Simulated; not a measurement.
# (KCl)1(PbSe)3 [001] superlattice, started as rocksalt type: from the cell to its phonons

Task: relax (KCl)1(PbSe)3 [001] superlattice, started as rocksalt type, then find its harmonic phonons.

Method: DFT PBEsol, scalar-relativistic, plane waves, PAW.

The structure was built from a prototype and need not be the compound's stable phase.

## 1. Starting point

It takes space group P4/mmm (No. 123, tetragonal). The conventional cell has a = 4.358 Å, b = 4.358 Å, c = 12.325 Å, α = 90.00°, β = 90.00°, γ = 90.00°. Nearest to Cl lie 4 K at 3.08 Å and 2 Pb at 3.08 Å. Nearest to K lie 4 Cl at 3.08 Å and 2 Se at 3.08 Å. Pb has 5 Se at 3.08 Å and 1 Cl at 3.08 Å nearest. Nearest to Pb lie 6 Se at 3.08 Å. Nearest to Se lie 5 Pb at 3.08 Å and 1 K at 3.08 Å. Nearest to Se lie 6 Pb at 3.08 Å. Farther neighbours and most contacts between anions are not listed.

Coordinates:

```cif
data_structure
_symmetry_space_group_name_H-M 'P4/mmm'
_symmetry_Int_Tables_number 123
_cell_length_a 4.3575
_cell_length_b 4.3575
_cell_length_c 12.3250
_cell_angle_alpha 90.000
_cell_angle_beta 90.000
_cell_angle_gamma 90.000
_cell_volume 234.03
loop_
_atom_site_label
_atom_site_type_symbol
_atom_site_symmetry_multiplicity
_atom_site_Wyckoff_symbol
_atom_site_fract_x
_atom_site_fract_y
_atom_site_fract_z
_atom_site_occupancy
Cl1 Cl 1 c 0.50000 0.50000 0.00000 1
K1 K 1 a 0.00000 0.00000 0.00000 1
Pb1 Pb 2 h 0.50000 0.50000 0.25000 1
Pb2 Pb 1 b 0.00000 0.00000 0.50000 1
Se1 Se 2 g 0.00000 0.00000 0.25000 1
Se2 Se 1 d 0.50000 0.50000 0.50000 1
```

## 2. Relaxation

Harmonic phonons are second derivatives at a point where the forces vanish, and they are wanted at zero stress, so atoms and cell are relaxed first.

File input.yaml:

```yaml
crystal:
  lattice:
    - [3.08125, 3.08125, 0.0]
    - [-3.08125, 3.08125, 0.0]
    - [0.0, 0.0, 12.325]
  atoms:
    - { symbol: Cl, position: [0.5, 0.5, 0.0] }
    - { symbol: K, position: [0.0, 0.0, 0.0] }
    - { symbol: Pb, position: [0.5, 0.5, 0.25] }
    - { symbol: Pb, position: [0.0, 0.0, 0.5] }
    - { symbol: Pb, position: [0.5, 0.5, 0.75] }
    - { symbol: Se, position: [0.0, 0.0, 0.25] }
    - { symbol: Se, position: [0.5, 0.5, 0.5] }
    - { symbol: Se, position: [0.0, 0.0, 0.75] }
kpoints:
  mp_grid: { grid: [6, 6, 2] }
hamiltonian:
  xc: pbesol
scf:
  occupations: { method: gaussian, width: 0.02 }
output:
  forces: true
  stress: true
  eigenvalues: true
  write_density: true
  write_potential: true
  elf: true
  volumetric_format: npy
relax:
  adjacent_minimum: "off"
  f_tol: 0.005
  max_steps: 80
  cell: { stress_tol: 0.05 }
```

Launch:

```bash
> dft run input.yaml --threads 4 --pin off --max-ram 14336MiB --backend cpu --events-out ev --progress --plain --runs-dir out
```

Numbers of over 12 decimals in the logs are rounded to 6 here.

The program printed:

```text
Engine: dft, aarch64-unknown-linux-gnu
Pseudopotentials: kind: paw
Pseudopotential: Cl, paw, valence charge 7, recommended cutoff 420 eV (normal), Cl.paw
Pseudopotential: K, paw, valence charge 9, recommended cutoff 420 eV (normal), K.paw
Pseudopotential: Pb, paw, valence charge 14, recommended cutoff 420 eV (normal), Pb.paw
Pseudopotential: Se, paw, valence charge 16, recommended cutoff 420 eV (normal), Se.paw
Functional definition: PBEsol
  exchange = pbesol_x
  correlation = pbesol_c
Crystal: 8 atoms, lattice volume = 234.030 Å³
Basis set: ecut = 420 eV, 4537 PW (Γ), exchange–correlation on 60×60×180 points (8 copies of the dense FFT grid, shifted against one another)
Bands: 64, of which v1, the nominal top of the filled ones, is band 53 counted from 1 (52 counted from 0)
Symmetry: 16 space group operations
Space group: P4/mmm (ITA 123), of the structure as read, at distance tolerance 6.2e-5 Å
k-points: 20 of 72
Non-local potential: Cl, projectors of the file, l = 0: 2, l = 1: 2, l = 2: 2
Non-local potential: K, projectors of the file, l = 0: 3, l = 1: 2, l = 2: 2
Non-local potential: Pb, projectors of the file, l = 0: 2, l = 1: 2, l = 2: 2, l = 3: 2
Non-local potential: Se, projectors of the file, l = 0: 2, l = 1: 2, l = 2: 3, l = 3: 1
PAW form: soft (Blöchl's): semilocal exchange-correlation on the pseudo side does not see the compensation charge
PAW frozen core: Cl, regenerated for the run's functional, and the local potential with it (the file was generated under x = pbe(κ = 0.804, μ = 0.219515), c = pbe(β = 0.066725))
PAW frozen core: K, regenerated for the run's functional, and the local potential with it (the file was generated under x = pbe(κ = 0.804, μ = 0.219515), c = pbe(β = 0.066725))
PAW frozen core: Pb, regenerated for the run's functional, and the local potential with it (the file was generated under x = pbe(κ = 0.804, μ = 0.219515), c = pbe(β = 0.066725))
PAW frozen core: Se, regenerated for the run's functional, and the local potential with it (the file was generated under x = pbe(κ = 0.804, μ = 0.219515), c = pbe(β = 0.066725))
PAW one-centre angular grid: Cl, 110 points (default); XC on 64 Gauss nodes
PAW one-centre angular grid: K, 110 points (default); XC on 64 Gauss nodes
PAW one-centre angular grid: Pb, 590 points (default); XC on 64 Gauss nodes
PAW one-centre angular grid: Se, 590 points (default); XC on 64 Gauss nodes
Initial density: superposition of atomic densities (neutral atoms: chi_scale 0, normalization atom), corrected by the library's trained network
Initial wavefunctions: pseudopotential atomic-orbital guess
Functional: x = pbesol(κ = 0.804, μ = 0.123457), c = pbesol(β = 0.046)
SCF iter   1: F=—  HF=-54120.948311 eV  |F-HF|=—  |Δ(HF+E_count)|=         —  Δρ=3.03e-3  dr2=3.95e-2  ethr=1.77e-3  ⟨swp⟩=7.3  Hψ=5541  notcnv=0  defer=2
preconditioner: auto → Resta (q_TF=auto, 2.391 Å⁻¹)  ε∞=3.1  [insulator: Δε(μ)=0.689 eV  Ē_g=14.252 eV  σ=0.020 eV  W_gap=1.00  n_scr=56 (ndim 8)  ℏωp=20.9 eV  f_vac=0.048  D(μ)=0.00/eV (n_scr^D=0)  ε∞_Penn≈3.1]
SCF iter   2: F=—  HF=-54120.938051 eV  |F-HF|=—  |Δ(HF+E_count)|=   1.03e-2  Δρ=1.12e-3  dr2=3.48e-3  ethr=3.73e-5  ⟨swp⟩=2.7  Hψ=1900  notcnv=0  defer=83
SCF iter   3: F=—  HF=-54120.937595 eV  |F-HF|=—  |Δ(HF+E_count)|=   4.55e-4  Δρ=4.56e-4  dr2=5.55e-4  ethr=3.29e-6  ⟨swp⟩=2.2  Hψ=2110  notcnv=0  defer=83
SCF iter   4: F=—  HF=-54120.937676 eV  |F-HF|=—  |Δ(HF+E_count)|=   8.06e-5  Δρ=1.54e-4  dr2=6.72e-5  ethr=5.24e-7  ⟨swp⟩=2.1  Hψ=1972  notcnv=0  defer=83
SCF iter   5: F=—  HF=-54120.937646 eV  |F-HF|=—  |Δ(HF+E_count)|=   2.98e-5  Δρ=3.90e-5  dr2=6.77e-6  ethr=6.34e-8  ⟨swp⟩=2.0  Hψ=2112  notcnv=0  defer=83
SCF iter   6: F=—  HF=-54120.937650 eV  |F-HF|=—  |Δ(HF+E_count)|=   3.73e-6  Δρ=1.68e-5  dr2=1.19e-6  ethr=6.38e-9  ⟨swp⟩=2.0  Hψ=2257  notcnv=0  defer=83
SCF iter   7: F=—  HF=-54120.937651 eV  |F-HF|=—  |Δ(HF+E_count)|=   6.31e-7  Δρ=5.72e-6  dr2=1.12e-7  ethr=1.12e-9  ⟨swp⟩=2.0  Hψ=2257  notcnv=0  defer=83
SCF iter   8: F=-54120.937651 eV  HF=-54120.937651 eV  |F-HF|=4.10e-9  |Δ(HF+E_count)|=   1.57e-7  Δρ=1.85e-6  dr2=1.91e-8  ethr=9.43e-11  ⟨swp⟩=14.1  Hψ=9512  notcnv=0
SCF 1 converged in 8 iterations: F = -54120.937651 eV  dr2 = 1.91e-8
  greatest PAW one-centre occupation: 1.000 electrons in one spin orbital (limit 2), on the Se atom at site 6 (counted from 0), in its partial waves of l = 2
relax step   1: F+E_penalty+E_count = -54120.93765070 eV  Δ(F+E_penalty+E_count) = +0.000e0 eV  max|allowed force component| = 3.498e-1 eV/Å  Δτ_max = 0.0000 Å  P = -0.812 GPa  Ω = 234.030 Å³  (8 SCF iters, dr2 threshold 1.00e-7 eV, accepted)
Crystal: 8 atoms, lattice volume = 227.742 Å³
Basis set: ecut = 420 eV, 4409 PW (Γ), exchange–correlation on 60×60×180 points (8 copies of the dense FFT grid, shifted against one another)
Initial density: handed on by an earlier stage of this run
Initial wavefunctions: those handed on with the density
iter 1 solved again at ethr=6.49e-5 eV; its pass at ethr=3.10e-3 eV (dr2=6.88e-2 eV) is discarded
SCF iter   1: F=—  HF=-54121.021121 eV  |F-HF|=—  |Δ(HF+E_count)|=         —  Δρ=3.88e-3  dr2=6.72e-2  ethr=6.49e-5  ⟨swp⟩=3.0  Hψ=7036  notcnv=0
preconditioner: auto → Resta (q_TF=auto, 2.402 Å⁻¹)  ε∞=3.2  [insulator: Δε(μ)=0.681 eV  Ē_g=14.419 eV  σ=0.020 eV  W_gap=1.00  n_scr=56 (ndim 8)  ℏωp=21.2 eV  f_vac=0.048  D(μ)=0.00/eV (n_scr^D=0)  ε∞_Penn≈3.2]
SCF iter   2: F=—  HF=-54121.007718 eV  |F-HF|=—  |Δ(HF+E_count)|=   1.34e-2  Δρ=2.13e-3  dr2=1.33e-2  ethr=6.34e-5  ⟨swp⟩=3.6  Hψ=1890  notcnv=0
SCF iter   3: F=—  HF=-54121.005186 eV  |F-HF|=—  |Δ(HF+E_count)|=   2.53e-3  Δρ=8.97e-4  dr2=3.69e-3  ethr=1.25e-5  ⟨swp⟩=2.8  Hψ=2352  notcnv=0  defer=61
SCF iter   4: F=—  HF=-54121.004635 eV  |F-HF|=—  |Δ(HF+E_count)|=   5.51e-4  Δρ=2.17e-4  dr2=2.16e-4  ethr=3.48e-6  ⟨swp⟩=2.9  Hψ=2438  notcnv=0  defer=61
SCF iter   5: F=—  HF=-54121.004564 eV  |F-HF|=—  |Δ(HF+E_count)|=   7.08e-5  Δρ=9.04e-5  dr2=2.14e-5  ethr=2.04e-7  ⟨swp⟩=2.0  Hψ=2286  notcnv=0  defer=61
SCF iter   6: F=—  HF=-54121.004570 eV  |F-HF|=—  |Δ(HF+E_count)|=   5.90e-6  Δρ=2.89e-5  dr2=2.57e-6  ethr=2.02e-8  ⟨swp⟩=2.0  Hψ=2269  notcnv=0  defer=61
SCF iter   7: F=-54121.004572 eV  HF=-54121.004572 eV  |F-HF|=1.53e-7  |Δ(HF+E_count)|=   2.02e-6  Δρ=9.40e-6  dr2=2.13e-7  ethr=7.55e-10  ⟨swp⟩=14.6  Hψ=12018  notcnv=0
SCF 2 converged in 7 iterations: F = -54121.004572 eV  dr2 = 2.13e-7
relax step   2: F+E_penalty+E_count = -54121.00457206 eV  Δ(F+E_penalty+E_count) = -6.692e-2 eV  max|allowed force component| = 1.873e-1 eV/Å  Δτ_max = 0.1343 Å  P = +0.985 GPa  Ω = 227.742 Å³  energy of the carried Pulay correction = +4.992e-4 eV  (7 SCF iters, dr2 threshold 8.00e-7 eV, accepted)
Crystal: 8 atoms, lattice volume = 232.722 Å³
Basis set: ecut = 420 eV, 4553 PW (Γ), exchange–correlation on 60×60×180 points (8 copies of the dense FFT grid, shifted against one another)
iter 1 solved again at ethr=4.16e-6 eV; its pass at ethr=3.10e-3 eV (dr2=4.41e-3 eV) is discarded
SCF iter   1: F=—  HF=-54121.028524 eV  |F-HF|=—  |Δ(HF+E_count)|=         —  Δρ=9.32e-4  dr2=4.33e-3  ethr=4.16e-6  ⟨swp⟩=3.2  Hψ=6421  notcnv=0
preconditioner: auto → Resta (q_TF=auto, 2.393 Å⁻¹)  ε∞=3.1  [insulator: Δε(μ)=0.684 eV  Ē_g=14.313 eV  σ=0.020 eV  W_gap=1.00  n_scr=56 (ndim 8)  ℏωp=20.9 eV  f_vac=0.053  D(μ)=0.00/eV (n_scr^D=0)  ε∞_Penn≈3.1]
SCF iter   2: F=—  HF=-54121.027600 eV  |F-HF|=—  |Δ(HF+E_count)|=   9.24e-4  Δρ=4.61e-4  dr2=6.59e-4  ethr=4.08e-6  ⟨swp⟩=2.9  Hψ=1997  notcnv=0
SCF iter   3: F=—  HF=-54121.027382 eV  |F-HF|=—  |Δ(HF+E_count)|=   2.18e-4  Δρ=2.21e-4  dr2=1.85e-4  ethr=6.22e-7  ⟨swp⟩=2.1  Hψ=2176  notcnv=0
SCF iter   4: F=—  HF=-54121.027355 eV  |F-HF|=—  |Δ(HF+E_count)|=   2.68e-5  Δρ=5.01e-5  dr2=9.88e-6  ethr=1.75e-7  ⟨swp⟩=2.0  Hψ=2340  notcnv=0
SCF iter   5: F=—  HF=-54121.027355 eV  |F-HF|=—  |Δ(HF+E_count)|=   1.75e-7  Δρ=1.87e-5  dr2=1.02e-6  ethr=9.32e-9  ⟨swp⟩=2.0  Hψ=2337  notcnv=0
SCF iter   6: F=-54121.027356 eV  HF=-54121.027355 eV  |F-HF|=8.58e-8  |Δ(HF+E_count)|=   3.54e-7  Δρ=6.37e-6  dr2=1.37e-7  ethr=7.55e-10  ⟨swp⟩=12.2  Hψ=11201  notcnv=0
SCF 3 converged in 6 iterations: F = -54121.027356 eV  dr2 = 1.37e-7
relax step   3: F+E_penalty+E_count = -54121.02735551 eV  Δ(F+E_penalty+E_count) = -2.278e-2 eV  max|allowed force component| = 3.605e-2 eV/Å  Δτ_max = 0.0278 Å  P = -0.094 GPa  Ω = 232.722 Å³  energy of the carried Pulay correction = +1.027e-4 eV  (6 SCF iters, dr2 threshold 8.00e-7 eV, accepted)
[...]
relax step   4: F+E_penalty+E_count = -54121.02783152 eV  Δ(F+E_penalty+E_count) = -4.760e-4 eV  max|allowed force component| = 4.160e-3 eV/Å  Δτ_max = 0.0078 Å  P = -0.010 GPa  Ω = 232.449 Å³  energy of the carried Pulay correction = +1.242e-4 eV  (5 SCF iters, dr2 threshold 8.12e-8 eV, accepted)
Initial wavefunctions: pseudopotential atomic-orbital guess (no wavefunctions were taken with the density)
iter 1 solved again at ethr=3.95e-8 eV; its pass at ethr=3.10e-3 eV (dr2=4.19e-5 eV) is discarded
SCF iter   1: F=—  HF=-54121.027052 eV  |F-HF|=—  |Δ(HF+E_count)|=         —  Δρ=1.89e-4  dr2=1.86e-6  ethr=3.95e-8  ⟨swp⟩=3.4  Hψ=8914  notcnv=0
preconditioner: auto → Resta (q_TF=auto, 2.394 Å⁻¹)  ε∞=3.1  [insulator: Δε(μ)=0.694 eV  Ē_g=14.325 eV  σ=0.020 eV  W_gap=1.00  n_scr=56 (ndim 8)  ℏωp=21.0 eV  f_vac=0.052  D(μ)=0.00/eV (n_scr^D=0)  ε∞_Penn≈3.1]
SCF iter   2: F=—  HF=-54121.027526 eV  |F-HF|=—  |Δ(HF+E_count)|=   4.75e-4  Δρ=9.56e-5  dr2=4.73e-7  ethr=1.75e-9  ⟨swp⟩=2.0  Hψ=2119  notcnv=0
SCF iter   3: F=—  HF=-54121.027718 eV  |F-HF|=—  |Δ(HF+E_count)|=   1.92e-4  Δρ=5.53e-6  dr2=1.85e-8  ethr=4.46e-10  ⟨swp⟩=2.1  Hψ=2108  notcnv=0
SCF iter   4: F=—  HF=-54121.027719 eV  |F-HF|=—  |Δ(HF+E_count)|=   5.41e-7  Δρ=6.59e-7  dr2=1.57e-9  ethr=1.75e-11  ⟨swp⟩=2.0  Hψ=2240  notcnv=0
SCF iter   5: F=—  HF=-54121.027719 eV  |F-HF|=—  |Δ(HF+E_count)|=   1.18e-9  Δρ=2.65e-7  dr2=4.11e-10  ethr=1.48e-12  ⟨swp⟩=2.0  Hψ=1715  notcnv=0
SCF iter   6: F=-54121.027719 eV  HF=-54121.027719 eV  |F-HF|=2.18e-11  |Δ(HF+E_count)|=  2.18e-10  Δρ=1.14e-7  dr2=6.50e-11  ethr=1.00e-12  ⟨swp⟩=5.0  Hψ=6240  notcnv=0
SCF 5 converged in 6 iterations: F = -54121.027719 eV  dr2 = 6.50e-11
relax step   5: F+E_penalty+E_count = -54121.02771871 eV  Δ(F+E_penalty+E_count) = +1.128e-4 eV  max|allowed force component| = 4.183e-3 eV/Å  Δτ_max = 0.0000 Å  P = -0.010 GPa  Ω = 232.449 Å³  stress off target by 1.95e-2 GPa  SCF on the basis re-selected at this cell (its energy is not comparable with the rows above)  (6 SCF iters)
basis re-selected at this cell: Δ(F+E_penalty+E_count) = +1.128e-4 eV, ΔP = -0.000 GPa vs the last step (what re-selecting the basis moved, of the pressure what is left beyond the Pulay correction that the steps carried, after the strain that the cell walked since its last selection, with what the two solves' SCF thresholds leave and, on support functions, any second-order correction that the steps lacked; it is no m [...]
SCF converged after 6 iterations
Free energy (F): -54121.027719 eV
Harris-Foulkes:  -54121.027719 eV  (|F-HF|=2.18e-11)
Internal energy: -54121.027719 eV  (E = F + TS)
E sigma→0 (E₀):  -54121.027719 eV
Fermi energy:    7.719677 eV
--- Per-component energies (eV) ---
  E_band       = -1475.253954
  E_kinetic    = 1633.774689
  E_local      = -13464.826918  (includes V_loc(G=0)·N_el)
  E_nonlocal   = -679.898573
  E_hartree    = 6191.702123
  E_xc         = -1208.713853
  E_vxc        = -979.889779  (∫ρ·V_xc dr)
  E_paw        = -37767.425777  (= ΣΔE_a)
  E_vpaw       = -367.816283  (= ΣTr[D̂ρ^β])
  E_aug_tail   = -0.001526  (compensation charges beyond the density's cutoff)
  E_ewald      = -8829.035903
  E_core_change = 3.398018  (= ΣΔE_core)
  E_smearing   = -0.000000  (= −TS)
  E_closure    = -0.000000  (closes the sum)
  Σ components = -54121.027719   (vs F -54121.027719, Δ=0.00e0)
--- Forces (eV/Å), atoms counted from 1 ---
  atom   1  Cl     0.00000000     0.00000000     0.00000000
  atom   2  K      0.00000000    -0.00000000     0.00000000
  atom   3  Pb    -0.00000000     0.00000000     0.00220557
  atom   4  Pb     0.00000000     0.00000000     0.00000000
  atom   5  Pb    -0.00000000     0.00000000    -0.00220557
  atom   6  Se     0.00000000     0.00000000     0.00418333
  atom   7  Se    -0.00000000     0.00000000     0.00000000
  atom   8  Se     0.00000000     0.00000000    -0.00418333
  max |Σ_I F_I| component: 4.03e-28 eV/Å
--- Stress (GPa, compression-positive) ---
       -0.019460       0.000000       0.000000
        0.000000      -0.019460       0.000000
        0.000000       0.000000       0.009610
  P = ⅓ Tr σ = -0.0098 GPa (-0.098 kbar)
--- Band table (eV; the first three rows and the last of 20) ---
  k-point 0: bands = [... 49 lower, 5.3873, 5.5233, 5.5233, 6.2690, 9.7783, 10.5462, 11.1401, 11.7763, ... 7 higher]
  k-point 1: bands = [... 49 lower, 5.4854, 5.4854, 6.0768, 6.1374, 9.5741, 10.4756, 11.2975, 11.3813, ... 7 higher]
  k-point 2: bands = [... 49 lower, 5.5250, 5.7018, 6.0363, 6.2076, 9.4116, 10.2932, 10.8726, 11.1819, ... 7 higher]
  k-point 19: bands = [... 49 lower, 4.2642, 4.8958, 5.0733, 6.5846, 10.0814, 11.0375, 11.2539, 11.4917, ... 7 higher]
--- Relaxed structure (4 steps of the walk, 4 accepted, 1 SCFs on fresh bases) ---
  F+E_penalty+E_count = -54121.02771871 eV   max|allowed force component| = 4.183e-3 eV/Å   (the final SCF, on the basis selected at the relaxed cell)
  cell:  # Å, volume = 232.4489 Å³
    - [3.052324, 3.052324, 0.0]
    - [-3.052324, 3.052324, 0.0]
    - [0.0, 0.0, 12.474872]
  atoms:
    - { symbol: Cl, position: [0.5, 0.5, 0.0] }
    - { symbol: K, position: [0, 0, 0.0] }
    - { symbol: Pb, position: [0.5, 0.5, 0.259821] }
    - { symbol: Pb, position: [0, 0, 0.500000] }
    - { symbol: Pb, position: [0.5, 0.5, 0.740179] }
    - { symbol: Se, position: [0, 0, 0.259276] }
    - { symbol: Se, position: [0.5, 0.5, 0.500000] }
    - { symbol: Se, position: [0, 0, 0.740724] }
```

The job ended after 29 s (4 threads of Arm Neoverse V1, shared host; peak memory 0.82 GiB; 1.8 min of CPU time).

Step by step:

| step | energy less that of the first step (eV) | largest force component (eV/Å) | pressure (GPa) | volume (Å³) |
| --- | --- | --- | --- | --- |
| 1 | 0.0000 | 0.3498 | -0.81 | 234.03 |
| 2 | -0.0669 | 0.1873 | 0.98 | 227.74 |
| 3 | -0.0897 | 0.0360 | -0.09 | 232.72 |
| 4 | -0.0902 | 0.0042 | -0.01 | 232.45 |
| 5* | -0.0901 | 0.0042 | -0.01 | 232.45 |

Relaxation steps marked * repeat the geometry before them on a plane-wave basis chosen anew for their cell, so energy and pressure can jump there.

The run keeps the 16 symmetry operations that it works with, so distortions that break them were not tested.

| conventional cell, symmetrised | before | after | change |
| --- | --- | --- | --- |
| a (Å) | 4.358 | 4.317 | -0.9 % |
| b (Å) | 4.358 | 4.317 | -0.9 % |
| c (Å) | 12.325 | 12.475 | +1.2 % |
| volume (Å³/atom) | 29.25 | 29.06 | -0.7 % |

The atoms that moved most (Å, as changes of fractional coordinates times the final cell):

| atom | dx | dy | dz | length |
| --- | --- | --- | --- | --- |
| Pb5 | 0.000 | 0.000 | -0.123 | 0.123 |
| Pb3 | 0.000 | 0.000 | 0.123 | 0.123 |
| Se8 | 0.000 | 0.000 | -0.116 | 0.116 |
| Se6 | 0.000 | 0.000 | 0.116 | 0.116 |

This step gave:

| Quantity | Value |
| --- | --- |
| pressure | -0.009770 GPa |
| gap on the k-mesh | 0.6935 eV |
| volume per atom | 29.06 Å³ |
| direct gap on mesh | 0.6935 eV |

ELF in the ac plane at fractional y = 0.000, with atoms of K and Pb and Se within 0.2 Å of it. It is the smooth field of the valence electrons, not physical close to the nuclei.

Values, 24 rows by 14 columns, each cell a mean:
```
0.77 0.84 0.85 0.61 0.15 0.02 0.01 0.01 0.01 0.03 0.30 0.74 0.86 0.82
0.72 0.66 0.48 0.21 0.03 0.01 0.01 0.01 0.01 0.01 0.08 0.31 0.57 0.69
0.12 0.10 0.07 0.05 0.03 0.02 0.01 0.01 0.01 0.02 0.04 0.06 0.08 0.11
0.65 0.63 0.58 0.46 0.27 0.10 0.03 0.02 0.05 0.15 0.34 0.51 0.60 0.64
0.80 0.81 0.79 0.72 0.52 0.22 0.07 0.05 0.10 0.33 0.61 0.76 0.80 0.80
0.34 0.54 0.76 0.76 0.63 0.30 0.10 0.06 0.15 0.44 0.69 0.78 0.70 0.45
0.30 0.50 0.75 0.75 0.63 0.31 0.10 0.06 0.15 0.44 0.69 0.77 0.68 0.41
0.76 0.77 0.76 0.69 0.51 0.22 0.08 0.05 0.11 0.32 0.59 0.73 0.77 0.77
0.55 0.52 0.45 0.33 0.19 0.08 0.03 0.03 0.04 0.11 0.24 0.38 0.48 0.53
0.31 0.29 0.25 0.18 0.09 0.04 0.03 0.02 0.03 0.06 0.12 0.20 0.27 0.30
0.30 0.36 0.41 0.34 0.21 0.09 0.05 0.04 0.06 0.13 0.26 0.37 0.40 0.33
0.01 0.08 0.34 0.41 0.29 0.13 0.07 0.06 0.08 0.19 0.34 0.42 0.23 0.04
0.07 0.17 0.38 0.39 0.27 0.12 0.06 0.05 0.07 0.17 0.32 0.42 0.30 0.12
0.38 0.38 0.36 0.28 0.16 0.07 0.04 0.03 0.04 0.09 0.20 0.31 0.38 0.38
0.31 0.29 0.24 0.17 0.09 0.04 0.03 0.02 0.03 0.06 0.12 0.20 0.27 0.30
0.71 0.68 0.62 0.50 0.31 0.12 0.05 0.03 0.06 0.19 0.38 0.55 0.65 0.69
0.63 0.71 0.78 0.73 0.57 0.26 0.09 0.06 0.13 0.38 0.65 0.76 0.76 0.68
0.18 0.43 0.74 0.76 0.64 0.32 0.11 0.07 0.15 0.45 0.70 0.77 0.64 0.32
0.56 0.68 0.79 0.75 0.61 0.28 0.09 0.06 0.13 0.41 0.67 0.78 0.76 0.63
0.81 0.80 0.76 0.66 0.45 0.17 0.06 0.04 0.08 0.27 0.54 0.71 0.78 0.81
0.39 0.38 0.34 0.26 0.15 0.06 0.02 0.02 0.03 0.08 0.19 0.30 0.36 0.38
0.28 0.23 0.12 0.04 0.01 0.01 0.01 0.01 0.01 0.01 0.02 0.06 0.17 0.25
0.84 0.82 0.70 0.38 0.07 0.01 0.01 0.01 0.01 0.02 0.16 0.52 0.77 0.83
0.66 0.81 0.86 0.67 0.19 0.02 0.01 0.01 0.01 0.04 0.37 0.79 0.86 0.76
```
Columns run along a (4.3 Å), rows up along c (12.5 Å). Atoms in or near the plane, at fractional coordinates: K at (0.00, 0.00), Pb at (0.00, 0.50), Se at (0.00, 0.26), Se at (0.00, 0.74).

Electrostatic potential energy in the ac plane at fractional y = 0.000, with atoms of K and Pb and Se within 0.2 Å of it. With pseudopotentials it is smooth inside the atoms' cores, unlike the true potential.

Ten even steps from '0' (-33 eV) to '9' (11 eV), each cell a mean:
```
00479999998620
56899999999876
99999999999999
99999999999999
55799999999865
76479999998656
76479999998656
55799999999865
89999999999999
77899999999987
01479999998621
31048999997202
10058999997301
23689999999753
88999999999998
78999999999988
55589999999755
76469999998557
65589999999755
77899999999987
99999999999999
88999999999998
34689999999853
00379999998610
```
Columns run along a (4.3 Å; values clipped at the 3rd and 97th percentile), rows up along c (12.5 Å). Atoms in or near the plane, at fractional coordinates: K at (0.00, 0.00), Pb at (0.00, 0.50), Se at (0.00, 0.26), Se at (0.00, 0.74).

(Part 1 of 3 ends here.)

[Logs are printed without paths, hosts, clocks, repeated set-up lines and the standing remarks that a program may print on its own settings, such as how far it seeks lower states.]

[Hosts, paths, dates, database ids (printed as entryN), source tags and the programs' standing remarks are cut or masked in the printed files.]
